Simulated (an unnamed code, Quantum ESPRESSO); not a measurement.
```xyz
4
Lattice="2.786 0.000 0.000 0.000 2.786 0.000 0.000 0.000 3.940" Properties=species:S:1:pos:R:3 pbc="T T T" subject="Evanescent states of LiH, rock salt type, lattice constant set to 3.94 Å" method="plane-wave DFT, LDA, PseudoDojo norm-conserving pseudopotentials (and 2 further levels or steps)" program="Quantum ESPRESSO 7.5 and the unnamed code" settings_of_one_run="cutoff 66 Ry, fixed occupations, nbnd 8, SCF threshold 1.00e-9 Ry, dojo-sr-lda-0.4.1-standard potentials, 8×8×6 k-mesh, mpi ranks 2, pools 2, omp threads 1" notes="A semilocal gap is too small, often by a third to a half and by more in narrow-gap crystals, so real barriers decay faster." gap_on_the_scf_mesh="2.57 eV" smallest_kappa_at_mid_gap_among_the_four_k_points_at_the_zone_centre="0.135 Å⁻¹" peak_of_the_smallest_kappa_in_the_stop_band_at_the_zone_centre="0.136 Å⁻¹" peak_of_the_smallest_kappa_in_the_stop_band_at_1_over_2_1_over_2="0.635 Å⁻¹" peak_of_the_smallest_kappa_in_the_stop_band_at_1_over_4_0="0.275 Å⁻¹" energy_of_the_peak_at_the_zone_centre_over_the_highest_filled_level="1.20 eV" peak_at_the_zone_centre_by_dft="0.136 Å⁻¹"
Li    0.000    0.000    0.000
H     1.393    1.393    0.000
Li    1.393    1.393    1.970
H     0.000    0.000    1.970
```

Measured cost of this study's runs, whether or not they are used above (LDA, LiH, 4 atoms), on shared hosts:

| program | run | k-mesh | cutoff | hardware | wall time |
| --- | --- | --- | --- | --- | --- |
| unnamed code | SCF and transmission | 8×8×6 | 420 eV | 2 threads of Intel Xeon 6975P-C (Granite Rapids) | 2.2 s |

Each time is that of one step. Some steps read the files of earlier runs, which need not all be listed here.

[Logs are printed without paths, hosts, clocks, repeated set-up lines and the standing remarks that a program may print on its own settings, such as how far it seeks lower states.]

[Hosts, paths, dates, database ids (printed as entryN), source tags and the programs' standing remarks are cut or masked in the printed files.]

[Maps of the electrostatic potential energy from the unnamed code leave out the sawtooth potential of an applied field or a dipole correction, so their vacuum need not be flat; planar profiles and work functions include it.]
